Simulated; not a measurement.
# InCl3 bilayer (AB) in a perpendicular field, part 2 of 4

What dipole does a perpendicular field induce in the InCl3 bilayer (AB), and does the gap follow? A positive field points along +c.

Plane-wave DFT, PBE-D3(BJ), built-in PAW.

So far, gap on the k-mesh (eV): step 2 (relaxation) 3.69.

## (3) Single point, field 0, start network

A sawtooth potential applies the field, turning back in the middle of the vacuum. With the dipole correction the typed value is the field outside the slab. The induced dipole is small, so the SCF threshold is tight.

The cell differs from the one that the last finished run ended in (c 48.219 → 26.910 Å).

Input file input.yaml:

```yaml
crystal:
  lattice:
    - [6.4638752921, 0.0, 0.0]
    - [-3.231937646, 5.5978802098, 0.0]
    - [0.0, 0.0, 26.910178034]
  atoms:
    - { symbol: Cl, position: [0.6460720435, -0.0002381162, 0.3344459479] }
    - { symbol: Cl, position: [0.0002381162, 0.6463101597, 0.3344459479] }
    - { symbol: Cl, position: [0.3536898403, 0.3539279565, 0.3344459479] }
    - { symbol: In, position: [0.3333333333, 0.6666666667, 0.3887554592] }
    - { symbol: In, position: [0.6666666667, 0.3333333333, 0.3885999219] }
    - { symbol: Cl, position: [0.3523127346, 0.000419841, 0.4425869713] }
    - { symbol: Cl, position: [-0.000419841, 0.3518928936, 0.4425869713] }
    - { symbol: Cl, position: [0.6481071064, 0.6476872654, 0.4425869713] }
    - { symbol: Cl, position: [0.3143539321, 0.3329134923, 0.5574130287] }
    - { symbol: Cl, position: [0.6670865077, 0.9814404397, 0.5574130287] }
    - { symbol: Cl, position: [0.0185595603, 0.6856460679, 0.5574130287] }
    - { symbol: In, position: [0.0, 0.0, 0.6114000781] }
    - { symbol: In, position: [0.3333333333, 0.6666666667, 0.6112445408] }
    - { symbol: Cl, position: [0.0205946232, 0.3335714495, 0.6655540521] }
    - { symbol: Cl, position: [0.6664285505, 0.6870231737, 0.6655540521] }
    - { symbol: Cl, position: [0.3129768263, 0.9794053768, 0.6655540521] }
kpoints:
  mp_grid: { grid: [12, 12, 1] }
  band_path:
    path: [[0, 0, 0], [0.5, 0, 0], [0.33333333, 0.33333333, 0], [0, 0, 0]]
    npoints: 16
hamiltonian:
  xc: pbe
  dispersion: d3bj
scf:
  occupations: { method: fermi_dirac, width: 0.05 }
  convergence: { dr2_threshold: 1.0e-10 }
efield:
  axis: 3
  dipole_correction: true
  ramp_position: 0.97
  ramp_width: 0.06
  amplitude: 0
output:
  dos: { projected: true, e_range: [-6, 5] }
  bader: true
  write_potential: true
  write_density: true
  volumetric_format: npy
  elf: true
```

Started as:

```bash
$ dft run input.yaml --threads 4 --pin off --max-ram 12288MiB --backend cpu --events-out ev --progress --plain --runs-dir out
```

Numbers of over 12 decimals in the logs are rounded to 6 here.

What it wrote:

```text
[...]
Crystal: 16 atoms, lattice volume = 973.718 Å³
Basis set: ecut = 420 eV, 19061 PW (Γ)
Bands: 84, of which v1, the nominal top of the filled ones, is band 68 counted from 1 (67 counted from 0)
Symmetry: 3 space group operations
k-points: 26 of 144 (time reversal used)
[...]
SCF iter   1: F=—  HF=-35365.792343 eV  |F-HF|=—  |Δ(HF+E_count)|=         —  Δρ=5.32e-4  dr2=2.29e-3  ethr=1.77e-3  p=0.000 e·Å  D=1.51e-11 V/Å  ΔV_dip=-0.00 eV  dr2_dipole=9.51e-9  V_vac-E_F(+/−)=6.22/6.22 eV  ⟨swp⟩=6.5  Hψ=9556  notcnv=0  defer=91
efield: sawtooth ramp at fractional position 0.9700 (set: `efield.ramp_position`, or a place that a band, a saddle search or an elastic batch's reference lends), width 0.0600; the density the first Hamiltonian is built on has a dipole p = 0.000 e·Å; the dipole correction subtracts the counter field D = 1.51e-11 V/Å, which shifts the + side's vacuum level by -0.00 eV against the − side's; the planar-averaged density in the ramp window peaks in size at 3.9e-6 e/Å³
[...]
SCF iter   2: F=—  HF=-35365.796192 eV  |F-HF|=—  |Δ(HF+E_count)|=   3.85e-3  Δρ=2.91e-4  dr2=7.69e-4  ethr=1.68e-6  p=0.000 e·Å  D=1.57e-5 V/Å  ΔV_dip=-0.00 eV  dr2_dipole=1.40e-8  V_vac-E_F(+/−)=6.21/6.21 eV  ⟨swp⟩=2.9  Hψ=5857  notcnv=0  defer=149
[...]
SCF iter   9: F=-35365.796073 eV  HF=-35365.796073 eV  |F-HF|=8.73e-11  |Δ(HF+E_count)|=  9.90e-10  Δρ=8.59e-8  dr2=7.25e-11  ethr=1.00e-12  p=-0.000 e·Å  D=-2.36e-7 V/Å  ΔV_dip=0.00 eV  dr2_dipole=3.89e-12  V_vac-E_F(+/−)=6.20/6.20 eV  ⟨swp⟩=16.1  Hψ=10459  notcnv=0
SCF 1 converged in 9 iterations: F = -35365.796073 eV  dr2 = 7.25e-11
[...]
NSCF: frozen V_eff on 49 k-points
efield: sawtooth ramp at fractional position 0.9700 (kept from the solve that this one continues, or follows in the run), width 0.0600; the density the first Hamiltonian is built on has a dipole p = -0.000 e·Å; the dipole correction subtracts the counter field D = -2.36e-7 V/Å, which shifts the + side's vacuum level by +0.00 eV against the − side's; the planar-averaged density in the ramp window peaks in size at 1.3e-7 e/Å³
WARN: The output density's exchange-correlation potential varies sharply where the density is thin. Do not read a vacuum level from v_tot or v_xc, or from such a field of the output density. On a cell that repeats whose density bears no net charge and no dipole along the vacuum's axis use v_es (v_loc + v_h of the components); under efield.dipole_correction with no amplitude use v_es + v_field, which holds any externa [...]
SCF converged after 9 iterations
Free energy (F): -35365.796073 eV
[...]
Internal energy: -35365.796073 eV  (E = F + TS)
E sigma→0 (E₀):  -35365.796073 eV
Fermi energy:    -1.805740 eV
Dipole field:    D = 0.000001 V/Å  (p = 0.000005 e·Å, saw-weighted, corrected)
Work function:   Φ+ = 6.2011 eV   Φ− = 6.2011 eV
Levels:          The Fermi level and band energies are counted from a zero that moves with the ramp; work functions are not
[...]
--- Band table (eV; the first three rows and the last of 26) ---
  k-point 0: bands = [... 64 lower, -3.7961, -3.7961, -3.7823, -3.7823, -0.0601, 0.2929, 0.4728, 0.5981, ... 12 higher]
  k-point 1: bands = [... 64 lower, -3.8089, -3.7996, -3.7823, -3.7742, -0.0096, 0.3187, 0.4745, 0.5897, ... 12 higher]
  k-point 2: bands = [... 64 lower, -3.8364, -3.8156, -3.7945, -3.7798, 0.1186, 0.3802, 0.4773, 0.5642, ... 12 higher]
  k-point 25: bands = [... 64 lower, -3.8273, -3.7804, -3.7804, -3.7512, 0.3239, 0.4380, 0.4380, 0.5292, ... 12 higher]
--- Bader charges: 16 sites ---
  site symbol  charge [e]  shift [e]
     0     Cl     -0.5399     0.0010
     1     Cl     -0.5399     0.0010
     2     Cl     -0.5399     0.0010
     3     In      1.6187     0.0029
     4     In      1.6182     0.0029
     5     Cl     -0.5391     0.0010
     6     Cl     -0.5391     0.0010
     7     Cl     -0.5391     0.0010
     8     Cl     -0.5391     0.0010
     9     Cl     -0.5391     0.0010
    10     Cl     -0.5391     0.0010
    11     In      1.6183     0.0029
    12     In      1.6186     0.0029
    13     Cl     -0.5399     0.0010
    14     Cl     -0.5399     0.0010
    15     Cl     -0.5399     0.0010
  estimated error of the sums over rays = 5.6e-4 e
```

Wall time 2.9 min (4 threads of Arm Neoverse V1, shared host); peak memory 4 GiB; 11 min of CPU time.

The column dr2 measures how far the density is from self-consistency, as an energy; F and HF (Harris–Foulkes) agree once it is small.

This step gave:

| Item | Value |
| --- | --- |
| dipole along the normal | 5.20e-6 e·Å |
| gap along the path | 3.691 eV |
| smallest direct gap along the path | 3.722 eV |
| ionisation energy, upper face | 8.147 eV |
| electron affinity, upper face | 4.455 eV |
| gap, the smaller of path and mesh | 3.691 eV |

Running mean over a fixed 2.5 Å (it still follows the layers) of the planar mean; the ramp of the sawtooth is left out. The electron's electrostatic potential energy less the Fermi level by z:

```csv
z (Å),electron's electrostatic potential energy less the Fermi level (eV)
4,6.20
5,6.20
6,6.19
7,5.82
8,2.42
9,-1.09
10,-3.27
11,-3.31
12,-0.841
13,2.37
14,2.09
15,-1.16
16,-3.30
17,-3.28
18,-0.765
19,2.79
20,5.92
21,6.19
22,6.20
23,6.20
```

The density of states has structure finer than the step of the table below, so its rows give means over 0.25 eV, whole bins alone (the curve runs from -6 to 3.73 eV). Peaks (eV: height): -3.820: 72.6, -2.610: 58.8, -2.280: 101, -2.200: 59.4, -2.090: 81.1, -1.970: 79.4, 2.240: 50.6.

Table of density of states by energy, zero at the Fermi level of the run, which the smearing sets inside the gap; means over each step:

energy (eV), density of states (states/eV a cell) and a bar:
```
    -5.75          5 ###
    -5.50          0 
    -5.25          0 
    -5.00          0 
    -4.75          9 #####
    -4.50         17 #########
    -4.25         14 ########
    -4.00         14 #######
    -3.75         18 ##########
    -3.50         12 #######
    -3.25         12 #######
    -3.00         16 #########
    -2.75         19 ###########
    -2.50         37 ####################
    -2.25         54 ##############################
    -2.00         45 #########################
    -1.75          0 
    -1.50          0 
    -1.25          0 
    -1.00          0 
    -0.75          0 
    -0.50          0 
    -0.25          0 
     0.00          0 
     0.25          0 
     0.50          0 
     0.75          0 
     1.00          0 
     1.25          0 
     1.50          0 
     1.75          0 
     2.00          2 #
     2.25         26 ##############
     2.50          2 #
     2.75          0
```

Projected DOS per atom over height of the atomic layer and energy from the Fermi level. Layers: Cl3 In2 Cl3 Cl3 In2 Cl3 from below.

Ten even steps from '0' (0.00 states/eV) to '9' (3.98 states/eV), each cell a mean:
```
000000
000000
000000
151151
000000
000000
000000
000000
000000
000000
000000
000000
202202
909909
504405
203302
202202
212212
212212
000000
000000
111111
```
Columns: height of the atomic layer (Å) from 9 to 17.9 (not evenly spaced); rows upwards: energy from the Fermi level (eV) from -5.96 to 3.67.

The electronic bands at the labelled points (eV, zero at the Fermi level of the run, which the smearing sets inside the gap):

```csv
point,band 65,band 66,band 67,band 68,band 69,band 70,band 71,band 72
Γ,-1.99,-1.99,-1.98,-1.98,1.75,2.10,2.28,2.40
halfway,-2.06,-2.04,-2.02,-2.00,2.07,2.23,2.30,2.33
M,-2.09,-2.06,-1.98,-1.96,2.13,2.20,2.37,2.39
halfway,-2.06,-2.03,-1.97,-1.95,2.13,2.23,2.29,2.37
K,-2.02,-1.97,-1.97,-1.95,2.13,2.24,2.24,2.33
halfway,-2.09,-2.03,-1.99,-1.96,2.13,2.25,2.29,2.31
Γ,-1.99,-1.99,-1.98,-1.98,1.75,2.10,2.28,2.40
```

Valence density in the ca plane at fractional y = 0.667, with atoms of Cl and In within 0.2 Å of it. It is the smooth field of the valence electrons, not physical close to the nuclei.

Ten steps, logarithmic in the rise over the least value, from '0' (0 e/Å³) to '9' (11 e/Å³), each cell a mean:
```
13555542100000001246565310000000000000000000
02455431000100000134553210000000000000000000
01223211112222100012322101122210000000000000
00011100124554210001110012345431000000000000
00000000135555310000000013555542000000000000
00000000245446420000000013553552100000000000
00000001245555420000000013555542000000000000
00000111234554210000011122455431000000000000
00001123433332100000112343333210000000000000
00001257753211000000124676421100000000000000
00001379974210000000126898521000000000000000
00001379984200000000136998521000000000000000
00011357763100000001124786421000000000000000
01223334432100000012333443211000000000000000
02345432111100000134543221110000000000000000
13555542100000001245555310000000000000000000
14544642100000001355355310000000000000000000
```
Columns run along c (16.0 Å, from fractional 0.29 to 0.88 of the cell), rows up along a (6.5 Å). Atoms in or near the plane, at fractional coordinates: Cl at (0.33, 0.00), In at (0.39, 0.33), Cl at (0.44, 0.65), Cl at (0.56, 0.02), In at (0.61, 0.33), Cl at (0.67, 0.67).

ELF in the ca plane at fractional y = 0.667, with atoms of Cl and In within 0.2 Å of it. It is the smooth field of the valence electrons, not physical close to the nuclei.

Values, 9 rows by 16 columns, each cell a mean:
```
0.00 0.00 0.00 0.00 0.01 0.18 0.75 0.81 0.66 0.06 0.10 0.04 0.66 0.80 0.67 0.06
0.00 0.00 0.00 0.00 0.00 0.04 0.33 0.57 0.24 0.39 0.73 0.35 0.21 0.57 0.26 0.37
0.00 0.00 0.00 0.00 0.00 0.00 0.01 0.03 0.06 0.71 0.71 0.73 0.03 0.03 0.05 0.70
0.00 0.00 0.00 0.00 0.00 0.00 0.01 0.03 0.07 0.66 0.73 0.71 0.03 0.03 0.07 0.65
0.00 0.00 0.00 0.00 0.00 0.00 0.01 0.06 0.16 0.28 0.63 0.34 0.01 0.06 0.16 0.28
0.00 0.00 0.00 0.00 0.00 0.00 0.01 0.08 0.13 0.12 0.11 0.02 0.01 0.08 0.13 0.12
0.00 0.00 0.00 0.00 0.00 0.01 0.08 0.19 0.15 0.15 0.08 0.01 0.06 0.19 0.15 0.15
0.00 0.00 0.00 0.00 0.00 0.11 0.59 0.76 0.38 0.12 0.05 0.01 0.47 0.76 0.39 0.12
0.00 0.00 0.00 0.00 0.01 0.24 0.81 0.64 0.69 0.06 0.02 0.03 0.75 0.64 0.70 0.07
```
Columns run along c (16.0 Å, from fractional 0.06 to 0.66 of the cell), rows up along a (6.5 Å). Atoms in or near the plane, at fractional coordinates: Cl at (0.33, 0.00), In at (0.39, 0.33), Cl at (0.44, 0.65), Cl at (0.56, 0.02), In at (0.61, 0.33).

Electrostatic potential energy in the ca plane at fractional y = 0.667, with atoms of Cl and In within 0.2 Å of it. With pseudopotentials it is smooth inside the atoms' cores, unlike the true potential.

Ten even steps from '0' (-46 eV) to '9' (4 eV), each cell a mean:
```
98300279999999999950005899999999999999999999
99754689999999999985458999999999999999999999
99998999999999999999899999999999999999999999
99999999997557999999999999865689999999999999
99999999984003799999999998510169999999999999
99999999971001699999999998300049999999999999
99999999973002799999999998500169999999999999
99999988887447999999999888754589999999999999
99999875568889999999987656788899999999999999
99998731136899999999985212589999999999999999
99998610004899999999872000378999999999999999
99998510004899999999862000378999999999999999
99998731026899999999974101589999999999999999
99988875568999999999887545789999999999999999
99855788889999999986568888899999999999999999
98400279999999999961015899999999999999999999
97200069999999999840004899999999999999999999
```
Columns run along c (16.0 Å, from fractional 0.29 to 0.88 of the cell; values clipped at the 3rd and 97th percentile), rows up along a (6.5 Å). Atoms in or near the plane, at fractional coordinates: Cl at (0.33, 0.00), In at (0.39, 0.33), Cl at (0.44, 0.65), Cl at (0.56, 0.02), In at (0.61, 0.33), Cl at (0.67, 0.67).

The gap is 3.69 eV, with the valence edge 8.15 eV and the conduction edge 4.46 eV under the upper vacuum level.

## (4) Single point, field 0.1 V/Å

input.yaml: that of step 3 with these lines changed.

```diff
@@ -36,8 +36,6 @@
   dipole_correction: true
-  ramp_position: 0.97
-  ramp_width: 0.06
-  amplitude: 0
+  ramp_position: 0.9524
+  ramp_width: 0.0951
+  amplitude: 0.1
 output:
-  dos: { projected: true, e_range: [-6, 5] }
-  bader: true
   write_potential: true
@@ -45,2 +43 @@
   volumetric_format: npy
-  elf: true
```

What it wrote:

```text
[...]
Crystal: 16 atoms, lattice volume = 973.718 Å³
Basis set: ecut = 420 eV, 19061 PW (Γ)
Bands: 84, of which v1, the nominal top of the filled ones, is band 68 counted from 1 (67 counted from 0)
Symmetry: 3 space group operations
k-points: 26 of 144 (time reversal used)
[...]
k-point 0: bands = [... 64 lower, -3.8103, -3.8103, -3.6805, -3.6805, -0.0875, 0.3173, 0.4196, 0.6531, ... 12 higher]
  k-point 1: bands = [... 64 lower, -3.8587, -3.8330, -3.6927, -3.6770, -0.0387, 0.3443, 0.4194, 0.6471, ... 12 higher]
  k-point 2: bands = [... 64 lower, -3.8820, -3.8537, -3.7192, -3.6878, 0.0837, 0.4004, 0.4255, 0.6295, ... 12 higher]
  k-point 25: bands = [... 64 lower, -3.8847, -3.7724, -3.6865, -3.6817, 0.2827, 0.3374, 0.5381, 0.5699, ... 12 higher]
[key lines of the parts left out:]
SCF converged after 12 iterations
Free energy (F): -35365.804078 eV
Fermi energy:    -1.789287 eV
Dipole field:    D = 0.029752 V/Å  (p = 0.160098 e·Å, saw-weighted, corrected)
```

It took 2.5 min on 4 threads; peak memory 3.4 GiB.

The dipole is 0.160 e·Å, and the gap 3.580 eV.

## (5) Single point, field -0.1 V/Å

input.yaml: that of step 4 with these lines changed.

```diff
@@ -38,3 +38,3 @@
   ramp_width: 0.0951
-  amplitude: 0.1
+  amplitude: -0.1
 output:
```

What it wrote:

```text
[...]
Crystal: 16 atoms, lattice volume = 973.718 Å³
Basis set: ecut = 420 eV, 19061 PW (Γ)
Bands: 84, of which v1, the nominal top of the filled ones, is band 68 counted from 1 (67 counted from 0)
Symmetry: 3 space group operations
k-points: 26 of 144 (time reversal used)
[...]
k-point 0: bands = [... 64 lower, -3.8105, -3.8105, -3.6806, -3.6806, -0.0877, 0.3171, 0.4194, 0.6529, ... 12 higher]
  k-point 1: bands = [... 64 lower, -3.8589, -3.8332, -3.6929, -3.6772, -0.0389, 0.3441, 0.4192, 0.6470, ... 12 higher]
  k-point 2: bands = [... 64 lower, -3.8822, -3.8539, -3.7194, -3.6880, 0.0835, 0.4003, 0.4253, 0.6293, ... 12 higher]
  k-point 25: bands = [... 64 lower, -3.8849, -3.7726, -3.6867, -3.6819, 0.2825, 0.3372, 0.5379, 0.5697, ... 12 higher]
[key lines of the parts left out:]
SCF converged after 12 iterations
Free energy (F): -35365.804078 eV
Fermi energy:    -1.789476 eV
Dipole field:    D = -0.029752 V/Å  (p = -0.160098 e·Å, saw-weighted, corrected)
```

Elapsed: 2.5 min, on 4 threads; peak memory 3.4 GiB; 10 min of CPU time.

The dipole is -0.160 e·Å, and the gap 3.580 eV.

## (6) Single point, field 0.5 V/Å

input.yaml: that of step 5 with these lines changed.

```diff
@@ -36,5 +36,5 @@
   dipole_correction: true
-  ramp_position: 0.9524
-  ramp_width: 0.0951
-  amplitude: -0.1
+  ramp_position: 0.8917
+  ramp_width: 0.2165
+  amplitude: 0.5
 output:
```

What it wrote:

```text
[...]
Crystal: 16 atoms, lattice volume = 973.718 Å³
Basis set: ecut = 420 eV, 19061 PW (Γ)
Bands: 84, of which v1, the nominal top of the filled ones, is band 68 counted from 1 (67 counted from 0)
Symmetry: 3 space group operations
k-points: 26 of 144 (time reversal used)
[...]
k-point 0: bands = [... 64 lower, -3.5164, -3.5164, -3.1928, -3.1928, -0.4321, 0.0204, 0.6445, 1.0311, ... 12 higher]
  k-point 1: bands = [... 64 lower, -3.5443, -3.5300, -3.2235, -3.1958, -0.3896, 0.0183, 0.6783, 1.0273, ... 12 higher]
  k-point 2: bands = [... 64 lower, -3.5725, -3.5100, -3.2903, -3.2113, -0.2839, 0.0095, 0.7625, 1.0149, ... 12 higher]
  k-point 25: bands = [... 64 lower, -3.6014, -3.3779, -3.2470, -3.2461, -0.0922, -0.0697, 0.9298, 0.9306, ... 12 higher]
[key lines of the parts left out:]
SCF converged after 12 iterations
Free energy (F): -35365.996307 eV
Fermi energy:    -1.742556 eV
Dipole field:    D = 0.148933 V/Å  (p = 0.801426 e·Å, saw-weighted, corrected)
```

It took 2.8 min on 4 threads; peak memory 3.4 GiB; 11 min of CPU time.

The dipole is 0.801 e·Å, and the gap 2.761 eV.

## (7) Single point, field -0.3 V/Å

input.yaml: that of step 6 with these lines changed.

```diff
@@ -36,6 +36,8 @@
   dipole_correction: true
-  ramp_position: 0.8917
-  ramp_width: 0.2165
-  amplitude: 0.5
+  ramp_position: 0.9498
+  ramp_width: 0.1005
+  amplitude: -0.3
 output:
+  dos: { projected: true, e_range: [-6, 5] }
+  bader: true
   write_potential: true
@@ -43 +45,2 @@
   volumetric_format: npy
+  elf: true
```

What it wrote:

```text
[...]
Crystal: 16 atoms, lattice volume = 973.718 Å³
Basis set: ecut = 420 eV, 19061 PW (Γ)
Bands: 84, of which v1, the nominal top of the filled ones, is band 68 counted from 1 (67 counted from 0)
Symmetry: 3 space group operations
k-points: 26 of 144 (time reversal used)
[...]
1     Cl     -0.5281     0.0010
     2     Cl     -0.5281     0.0010
     3     In      1.6185     0.0029
     4     In      1.6183     0.0029
     5     Cl     -0.5481     0.0010
     6     Cl     -0.5481     0.0010
     7     Cl     -0.5481     0.0010
[...]
12     In      1.6184     0.0029
    13     Cl     -0.5516     0.0010
    14     Cl     -0.5516     0.0010
    15     Cl     -0.5516     0.0010
  estimated error of the sums over rays = 5.3e-4 e
[key lines of the parts left out:]
SCF converged after 12 iterations
Free energy (F): -35365.868129 eV
Fermi energy:    -1.760606 eV
Dipole field:    D = -0.089290 V/Å  (p = -0.480478 e·Å, saw-weighted, corrected)
```

Wall time 3.2 min (4 threads); peak memory 4 GiB.

The dipole is -0.480 e·Å, and the gap 3.200 eV.

(Part 2 of 4 ends here.)

[Logs are printed without paths, hosts, clocks, repeated set-up lines and the standing remarks that a program may print on its own settings, such as how far it seeks lower states.]

[Hosts, paths, dates, database ids (printed as entryN), source tags and the programs' standing remarks are cut or masked in the printed files.]

[Maps of the electrostatic potential energy from the program leave out the sawtooth potential of an applied field or a dipole correction, so their vacuum need not be flat; planar profiles and work functions include it.]

[The density of states shown here was stored with 400 of the rows of the run's finer table, so its peaks can read low, often by over a quarter, or be missed, and its means over a window can be off by a tenth or more.]
